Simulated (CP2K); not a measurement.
Two runs for the C K edge of 2-vinylpyrimidine. Run A: CP2K XAS_TDP, all-electron GAPW, PBEh(45%), aug-cc-pVDZ, TDA, no relativity. Run B differs in one setting.

First lines with a strength over 0.0015. A:

```
                     atom  energy (eV)  states  strength, one atom
 C1 (bonded to C and 2 H)       280.26       1              0.0502
                                284.37       1              0.0074
                                284.99       1              0.0130
                                285.09       1              0.0034
                                285.80       1              0.0030
 C2 (bonded to 2 C and H)       280.76       1              0.0370
                                283.91       1              0.0189
                                284.53       1              0.0104
                                285.24       1              0.0023
                                286.01       1              0.0016
 C3 (bonded to C and 2 N)       282.12       1              0.0553
                                286.48       1              0.0108
                                289.02       1              0.0034
                                289.03       1              0.0045
                                289.38       1              0.0038
C5 (bonded to C, N and H)       281.55       1              0.0590
                                285.57       1              0.0123
                                286.65       1              0.0030
                                286.99       1              0.0050
                                287.40       1              0.0030
 C6 (bonded to 2 C and H)       281.33       1              0.0464
                                284.37       1              0.0121
                                285.65       1              0.0098
                                285.73       1              0.0036
                                286.33       1              0.0016
```

B:

```
                     atom  energy (eV)  states  strength, one atom
 C1 (bonded to C and 2 H)       284.25       1              0.0593
                                289.12       1              0.0135
                                289.75       1              0.0237
                                290.48       1              0.0028
                                290.87       1              0.0057
 C2 (bonded to 2 C and H)       284.89       1              0.0490
                                288.74       1              0.0122
                                289.03       1              0.0039
                                289.29       1              0.0200
                                290.38       1              0.0040
 C3 (bonded to C and 2 N)       286.03       1              0.0675
                                291.58       1              0.0093
                                294.02       1              0.0110
                                294.25       1              0.0072
                                294.37       1              0.0028
C5 (bonded to C, N and H)       285.41       1              0.0687
                                290.32       1              0.0215
                                291.82       1              0.0037
                                292.26       1              0.0053
                                292.55       1              0.0038
 C6 (bonded to 2 C and H)       285.49       1              0.0564
                                289.04       1              0.0195
                                290.76       1              0.0051
                                290.84       1              0.0086
                                291.39       2              0.0019
```

Q: Which was it: GW2X switched on, the functional, the basis, scalar relativity switched on?

The functional (functional from PBEh(45%) to PBEh(60%); the lines alone don't name the new value). A functional moves all lines by electronvolts and changes their spacings and strengths. Against PBEh(45%) in aug-cc-pVDZ, the leading lines move by +3.99 eV (C1, to 284.25), +4.13 eV (C2, to 284.89), +3.91 eV (C3, to 286.03), +3.86 eV (C5, to 285.41) and +4.16 eV (C6, to 285.49); the strength of C1's goes from 0.0502 to 0.0593. The next line of C1 over the strength cut lies 4.87 eV higher, against 4.11.

Measured cost of the runs behind these results (CP2K, core-level spectrum, C6H6N2, 14 atoms, basis aug-cc-pVDZ), all on 2 threads of Arm Neoverse V2, shared host:

| level | wall time |
| --- | --- |
| PBEh(45%), all-electron | 2.5 min |
| PBEh(60%), all-electron | 2.5 min |

[Banner, clock and machine lines of the logs are left out without a mark of their own.]

[Logs are printed without paths, hosts, clocks, repeated set-up lines and the standing remarks that a program may print on its own settings, such as how far it seeks lower states.]

[Hosts, paths, dates, database ids (printed as entryN), source tags and the programs' standing remarks are cut or masked in the printed files.]
